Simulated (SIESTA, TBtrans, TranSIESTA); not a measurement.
# 2 layers of 1T-SnS2 between Y(111) leads, the lead typed as fcc: electron transport, part 2 of 2

Aim: how much does the transmission of 2 layers of 1T-SnS2 between Y(111) leads, the lead typed as fcc hang on the level of theory, and what does each level cost? The current runs along the third cell vector; the first and last atoms are layers of the leads.

SIESTA 5.4.2, TranSIESTA 5.4.2 and TBtrans 5.4.2; PBE, numerical atomic orbitals (DZP), PseudoDojo norm-conserving files converted to PSML; other levels are named step by step (the session's first sound run).

So far, transmission at the Fermi level: step 4 (T(E) at 0 V, case PBE, DZP) 0.140; step 6 (case periodic cell) 0.141; step 8 (case basis SZ) 0.187.

## (9) The junction at zero bias, case basis DZ

This step: PBE, numerical atomic orbitals (DZ), PseudoDojo norm-conserving files converted to PSML; open system by non-equilibrium Green functions (TranSIESTA 5.4.2).

Changed here: basis DZ. A smaller basis is cheaper as a rule and a larger one more complete; the conductance shows what that is worth. The electrode was run again at this level first.

DEV.fdf

```
SystemLabel DEV
NumberOfAtoms 18
NumberOfSpecies 3
%block ChemicalSpeciesLabel
  1 39 Y
  2 16 S
  3 50 Sn
%endblock ChemicalSpeciesLabel
LatticeConstant 1.0 Ang
%block LatticeVectors
  3.577960 0.000000 0.000000
  1.788980 3.098605 0.000000
  0.000000 0.000000 45.605316
%endblock LatticeVectors
AtomicCoordinatesFormat Ang
%block AtomicCoordinatesAndAtomicSpecies
  0.000000 0.000000 1.460696 1
  1.788980 1.032868 4.382089 1
  3.577960 2.065736 7.303481 1
  0.000000 0.000000 10.224873 1
  1.788980 1.032868 13.146266 1
  3.577960 2.065736 16.067658 1
  0.000000 0.000000 18.367658 2
  1.788980 1.032868 19.847658 3
  3.577960 2.065736 21.327658 2
  0.000000 0.000000 24.277658 2
  1.788980 1.032868 25.757658 3
  3.577960 2.065736 27.237658 2
  0.000000 0.000000 29.537658 1
  1.788980 1.032868 32.459050 1
  3.577960 2.065736 35.380443 1
  0.000000 0.000000 38.301835 1
  1.788980 1.032868 41.223227 1
  3.577960 2.065736 44.144620 1
%endblock AtomicCoordinatesAndAtomicSpecies
XC.Functional GGA
XC.Authors PBE
PAO.BasisSize DZ
PAO.EnergyShift 0.01 Ry
PAO.SplitNorm 0.15
Mesh.Cutoff 250 Ry
ElectronicTemperature 300 K
Spin non-polarized
MaxSCFIterations 200
SCF.MustConverge true
SCF.DM.Tolerance 0.002
SCF.H.Tolerance 0.03 eV
TS.SCF.DM.Tolerance 0.0001
TS.SCF.H.Tolerance 2.205e-04 Ry
SCF.Mixer.Method Pulay
SCF.Mixer.Weight 0.05
SCF.Mixer.History 10
WriteMullikenPop 1
%block kgrid.MonkhorstPack
  8 0 0 0.0
  0 8 0 0.0
  0 0 2 0.0
%endblock kgrid.MonkhorstPack
%block TS.Elecs
  Left
  Right
%endblock TS.Elecs
%block TS.Elec.Left
  HS ELEC.TSHS
  DM-init bulk
  chemical-potential Left
  semi-inf-direction -A3
  electrode-position 1
  bulk true
  Eta 0.0001 eV
  Out-of-core true
  tbt.Out-of-core false
%endblock TS.Elec.Left
%block TS.Elec.Right
  HS ELEC.TSHS
  DM-init bulk
  chemical-potential Right
  semi-inf-direction +A3
  electrode-position end -1
  bulk true
  Eta 0.0001 eV
  Out-of-core true
  tbt.Out-of-core false
%endblock TS.Elec.Right
%block TS.ChemPots
  Left
  Right
%endblock TS.ChemPots
%block TS.ChemPot.Left
  mu V/2
  contour.eq
    begin
      C-Left
      T-Left
    end
%endblock TS.ChemPot.Left
%block TS.Contour.C-Left
  part circle
  from -70.0 eV + V/2 to -10 kT + V/2
  points 40
  method g-legendre
%endblock TS.Contour.C-Left
%block TS.Contour.T-Left
  part tail
  from prev to inf
  points 10
  method g-fermi
%endblock TS.Contour.T-Left
%block TS.ChemPot.Right
  mu -V/2
  contour.eq
    begin
      C-Right
      T-Right
    end
%endblock TS.ChemPot.Right
%block TS.Contour.C-Right
  part circle
  from -70.0 eV - V/2 to -10 kT - V/2
  points 40
  method g-legendre
%endblock TS.Contour.C-Right
%block TS.Contour.T-Right
  part tail
  from prev to inf
  points 10
  method g-fermi
%endblock TS.Contour.T-Right
TS.Elecs.Neglect.Principal true
TS.Contours.Eq.Pole 2.5 eV
%block TS.Contours.nEq
  neq
%endblock TS.Contours.nEq
%block TS.Contour.nEq.neq
  part line
  from -|V|/2 - 5 kT to |V|/2 + 5 kT
  delta 0.02 eV
  method mid-rule
%endblock TS.Contour.nEq.neq
Diag.ParallelOverK true
SaveElectrostaticPotential true
DM.UseSaveDM true
SolutionMethod transiesta
TS.Voltage 0 eV
TS.SCF.dQ.Converge false
TS.Contours.nEq.Eta 0.005 eV
```

On the command line:

```console
$ OMP_NUM_THREADS=1 mpirun -n 2 siesta DEV.fdf > dz.scf0.out
```

The job ended after 4.5 min (2 MPI ranks of Arm Neoverse N1, shared host; peak memory 0.55 GiB).

The open region is not held to a fixed charge; it ends 6.4e-4 electron over neutrality, which is small. The largest force on an atom between the electrode layers and over 3 Å from them is 4.3 eV/Å, so this geometry lies far from its minimum at this level.

## (10) Transmission at zero bias, case basis DZ

This step: PBE, numerical atomic orbitals (DZ), PseudoDojo norm-conserving files converted to PSML; open system by non-equilibrium Green functions (TBtrans 5.4.2).

TBT.fdf

```
TS.Voltage 0 eV
%block TBT.k
  14 0 0 0.0
  0 14 0 0.0
  0 0 1 0.0
%endblock TBT.k
%block TBT.Contour.line
  from -1.02 eV to 1.02 eV
  delta 0.04 eV
  method mid-rule
%endblock TBT.Contour.line
TBT.T.Bulk true
TBT.DOS.Gf true
TBT.T.Eig 0
TBT.Elecs.Eta 0.0001 eV
%include DEV.fdf
```

On the command line:

```console
$ OMP_NUM_THREADS=1 mpirun -n 2 tbtrans TBT.fdf > dz.tbt0.out
```

It took 62 s on 2 MPI ranks; peak memory 0.19 GiB.

One spin. The transmission by energy, zero at the Fermi level:

energy (eV), transmission and a bar:
```
   -1.000      0.012 ##
   -0.960      0.009 #
   -0.880      0.012 ##
   -0.840      0.013 ##
   -0.800      0.012 ##
   -0.720      0.007 #
   -0.680      0.006 #
   -0.640      0.004 #
   -0.560      0.009 #
   -0.520      0.000 
   -0.440      0.007 #
   -0.400      0.048 #######
   -0.360      0.080 ############
   -0.280      0.061 #########
   -0.240      0.065 ##########
   -0.200      0.059 #########
   -0.120      0.087 #############
   -0.080      0.089 ##############
   -0.040      0.103 ################
    0.000      0.142 ######################
    0.040      0.164 #########################
    0.080      0.070 ###########
    0.120      0.052 ########
    0.200      0.195 ##############################
    0.240      0.137 #####################
    0.280      0.185 ############################
    0.360      0.143 ######################
    0.400      0.115 ##################
    0.440      0.141 ######################
    0.520      0.160 #########################
    0.560      0.161 #########################
    0.600      0.172 ##########################
    0.640      0.165 #########################
    0.680      0.121 ###################
    0.720      0.086 #############
    0.800      0.090 ##############
    0.840      0.082 #############
    0.880      0.070 ###########
    0.960      0.055 ########
    1.000      0.041 ######
```

The conductance is 0.124 G0, 9.0 % under that of the case PBE, DZP. That is a thermal mean; T at the Fermi level itself gives 0.142 G0, and T(E) is not smooth near it. Per area that is a resistance of 0.0115 Ω µm², or 10.2 fΩ m² once the contact resistance of the lead's 1.058 channels (thermal mean) is taken off.

## (11) The junction at zero bias, case energy shift 0.02 Ry

This step: PBE, numerical atomic orbitals (DZP), PseudoDojo norm-conserving files converted to PSML; open system by non-equilibrium Green functions (TranSIESTA 5.4.2).

Changed here: energy shift 0.02 Ry. The energy shift sets how far the orbitals reach: a smaller one gives longer tails, which matter for tunnelling. The electrode was run again at this level first.

DEV.fdf, as its differences from that of step 9:

```diff
@@ -37,4 +37,4 @@
 XC.Authors PBE
-PAO.BasisSize DZ
-PAO.EnergyShift 0.01 Ry
+PAO.BasisSize DZP
+PAO.EnergyShift 0.02 Ry
 PAO.SplitNorm 0.15
```

On the command line:

```console
$ OMP_NUM_THREADS=1 mpirun -n 2 siesta DEV.fdf > short.scf0.out
```

The job ended after 7.2 min (2 MPI ranks; peak memory 0.61 GiB).

The open region is not held to a fixed charge; it ends 3.4e-4 electron over neutrality, which is small. The largest force on an atom between the electrode layers and over 3 Å from them is 3.4 eV/Å, so this geometry lies far from its minimum at this level.

## (12) T(E) at 0 V, case energy shift 0.02 Ry

This step: PBE, numerical atomic orbitals (DZP), PseudoDojo norm-conserving files converted to PSML; open system by non-equilibrium Green functions (TBtrans 5.4.2).

TBT.fdf is that of step 10.

On the command line:

```console
$ OMP_NUM_THREADS=1 mpirun -n 2 tbtrans TBT.fdf > short.tbt0.out
```

The job ended after 97 s (2 MPI ranks; peak memory 0.19 GiB).

One spin. The transmission by energy, zero at the Fermi level:

| energy (eV) | transmission |
| --- | --- |
| -1.000 | 0.0282 |
| -0.960 | 0.0118 |
| -0.880 | 0.00946 |
| -0.840 | 0.00925 |
| -0.800 | 0.0104 |
| -0.720 | 0.0148 |
| -0.680 | 0.0131 |
| -0.640 | 0.0112 |
| -0.560 | 7.8e-4 |
| -0.520 | 0.00109 |
| -0.440 | 0.0261 |
| -0.400 | 0.0654 |
| -0.360 | 0.105 |
| -0.280 | 0.0672 |
| -0.240 | 0.0881 |
| -0.200 | 0.0855 |
| -0.160 | 0.144 |
| -0.120 | 0.104 |
| -0.080 | 0.107 |
| -0.040 | 0.109 |
| 0.000 | 0.127 |
| 0.040 | 0.172 |
| 0.080 | 0.137 |
| 0.120 | 0.132 |
| 0.200 | 0.0836 |
| 0.240 | 0.195 |
| 0.280 | 0.117 |
| 0.360 | 0.0951 |
| 0.400 | 0.119 |
| 0.440 | 0.0792 |
| 0.520 | 0.0838 |
| 0.560 | 0.0853 |
| 0.640 | 0.0758 |
| 0.680 | 0.0776 |
| 0.720 | 0.0827 |
| 0.800 | 0.0909 |
| 0.840 | 0.0745 |
| 0.880 | 0.0705 |
| 0.960 | 0.0691 |
| 1.000 | 0.0544 |

The conductance is 0.131 G0, 3.9 % under that of the case PBE, DZP. Per area that is a resistance of 0.0109 Ω µm², or 9.52 fΩ m² once the contact resistance of the lead's 1.045 channels (thermal mean) is taken off.

## (13) Levels compared

This step: transmission of one junction over levels of basis, functional and code, with cost (SIESTA post-processed).

The levels are set side by side. They share one geometry, unless a row names other leads, so they differ by the settings that each row names.

Times from shared hosts. Ladder, by row:

```csv
level,program,"T at E_F, sum over listed spins",conductance (G0),r.m.s. of T(E) from the first row,"core-minutes, all zero-bias steps"
"PBE, DZP",TBtrans,0.1398,0.1366,0,30.2
periodic cell,TBtrans,0.1406,0.1369,0.001643,19.37
basis SZ,TBtrans,0.1872,0.1868,0.058,4.3
basis DZ,TBtrans,0.1419,0.1243,0.03963,11.48
energy shift 0.02 Ry,TBtrans,0.1268,0.1313,0.01237,18.34
```

1e-10 stands for smaller values and for energies where a level's lead has no channel. The transmission by energy, zero at the Fermi level:

```
energy (eV)  PBE, DZP  periodic cell  basis SZ  basis DZ  energy shift 0.02 Ry
     -1.000    0.0323         0.0324   0.00775    0.0118                0.0282
     -0.920    0.0117         0.0117   0.00574    0.0104                0.0104
     -0.800    0.0119         0.0119   0.00183    0.0121                0.0104
     -0.680    0.0143         0.0143   0.00212   0.00627                0.0131
     -0.600    0.0119         0.0119   0.00286   0.00405                0.0162
     -0.520   0.00300        0.00301   0.00705    2.6e-4               0.00109
     -0.400    0.0608         0.0614    0.0487    0.0481                0.0654
     -0.360     0.135          0.135    0.0417    0.0802                 0.105
     -0.280    0.0943          0.100     0.125    0.0609                0.0672
     -0.240     0.111          0.112     0.182    0.0649                0.0881
     -0.200    0.0902         0.0907     0.166    0.0588                0.0855
     -0.160     0.153          0.152     0.177    0.0746                 0.144
     -0.120     0.111          0.111     0.247    0.0872                 0.104
      0.000     0.140          0.141     0.187     0.142                 0.127
      0.040     0.174          0.174     0.168     0.164                 0.172
      0.120     0.109          0.109     0.242    0.0521                 0.132
      0.200    0.0817         0.0819     0.164     0.195                0.0836
      0.240     0.200          0.209     0.141     0.137                 0.195
      0.280     0.112          0.111     0.145     0.185                 0.117
      0.400     0.105          0.105     0.197     0.115                 0.119
      0.520    0.0929         0.0930     0.134     0.160                0.0838
      0.600    0.0898         0.0900    0.0881     0.172                0.0773
      0.680    0.0877         0.0877    0.0693     0.121                0.0776
      0.800    0.0945         0.0942    0.0503    0.0904                0.0909
      0.920    0.0859         0.0860    0.0164    0.0680                0.0719
      1.000    0.0533         0.0532    0.0102    0.0409                0.0544
```

## (14) The junction at zero bias: xc = "RPBE"

This step: RPBE, numerical atomic orbitals (DZP), PseudoDojo norm-conserving files converted to PSML; open system by non-equilibrium Green functions (TranSIESTA 5.4.2).

Changed here: functional RPBE. The functional moves the levels of the channel against the Fermi level. The pseudopotentials stay those of the first functional, a mismatch that the program tolerates. The electrode was run again at this level first.

DEV.fdf, as its differences from that of step 11:

```diff
@@ -36,5 +36,5 @@
 XC.Functional GGA
-XC.Authors PBE
+XC.Authors RPBE
 PAO.BasisSize DZP
-PAO.EnergyShift 0.02 Ry
+PAO.EnergyShift 0.01 Ry
 PAO.SplitNorm 0.15
```

On the command line:

```console
$ OMP_NUM_THREADS=1 mpirun -n 2 siesta DEV.fdf > dzp.v0.scf0.out
```

Elapsed: 9.8 min, on 2 MPI ranks; peak memory 0.69 GiB.

The open region is not held to a fixed charge; it ends 8.7e-4 electron over neutrality, which is small. The largest force on an atom between the electrode layers and over 3 Å from them is 3.4 eV/Å, so this geometry lies far from its minimum at this level.

## (15) T(E) at 0 V: xc = "RPBE"

This step: RPBE, numerical atomic orbitals (DZP), PseudoDojo norm-conserving files converted to PSML; open system by non-equilibrium Green functions (TBtrans 5.4.2).

TBT.fdf is that of step 12.

On the command line:

```console
$ OMP_NUM_THREADS=1 mpirun -n 2 tbtrans TBT.fdf > dzp.v0.tbt0.out
```

Wall time 1.7 min (2 MPI ranks); peak memory 0.19 GiB.

One spin. Transmission against energy, zero at the Fermi level:

energy (eV), transmission and a bar:
```
   -1.000      0.030 ####
   -0.920      0.010 #
   -0.800      0.010 #
   -0.720      0.014 ##
   -0.600      0.012 ##
   -0.520      0.002 
   -0.440      0.030 ####
   -0.360      0.121 ##################
   -0.320      0.080 ############
   -0.240      0.092 ##############
   -0.160      0.144 #####################
   -0.040      0.108 ################
    0.000      0.125 ###################
    0.040      0.171 ##########################
    0.160      0.109 ################
    0.240      0.201 ##############################
    0.320      0.118 ##################
    0.400      0.111 ################
    0.440      0.094 ##############
    0.520      0.088 #############
    0.600      0.082 ############
    0.720      0.096 ##############
    0.800      0.094 ##############
    0.920      0.085 #############
    1.000      0.053 ########
```

The conductance is 0.130 G0, 4.9 % under that of the case PBE, DZP. Per area that is a resistance of 0.0110 Ω µm², or 9.64 fΩ m² once the contact resistance of the lead's 1.046 channels (thermal mean) is taken off.

## (16) What came out

```
conductance, PBE, DZP             : 0.137 G₀
conductance, periodic cell        : 0.137 G₀
conductance, basis SZ             : 0.187 G₀
conductance, basis DZ             : 0.124 G₀
conductance, energy shift 0.02 Ry : 0.131 G₀
conductance, functional RPBE      : 0.130 G₀
```

**Reading.** The conductance is 0.137 G0 by PBE, DZP and spans 0.124 (basis DZ) to 0.187 G0 (basis SZ) over the 5 levels of the ladder counted here; side tests aren't counted. So the choice matters moderately. In the case PBE, DZP the junction passes 13 % of what the lead's channels allow. Among rungs that give a conductance the cost spans 4.3 to 30 core-minutes on shared hosts, where costs within about 30 % count as alike and the number of cycles enters too; among the ladder's rungs the cheapest within 10 % of the conductance by PBE, DZP is basis DZ, a match at the Fermi level that need not hold over the whole curve. The geometry stands as built, unrelaxed; at zero bias the first case bears forces up to 3.4 eV/Å on atoms away from the electrode layers. In the case basis DZ T(E) doesn't run one way near the Fermi level; it lies from 0.070 to 0.16 within 0.08 eV. The transverse mesh and the energy step were not refined, so the conductance is not shown to be converged. TranSIESTA warns that the electrodes have fewer than the 20 k-points along the current that it recommends. The lead is a hypothetical phase: fcc is not the stable structure of Y; it was chosen to match the sheet's lattice. The spacings between layers are typed values. The barrier is strained to the lead's lattice, with one termination and registry; semilocal functionals give it too small a gap. Of the session's 19 records, 5 are not shown: repeated electrode runs and relaxations, cycles of the same form as earlier ones, some side tests of settings, or summaries that rest on unsound runs.

[Logs are printed without paths, hosts, clocks, repeated set-up lines and the standing remarks that a program may print on its own settings, such as how far it seeks lower states.]

[Hosts, paths, dates, database ids (printed as entryN), source tags and the programs' standing remarks are cut or masked in the printed files.]
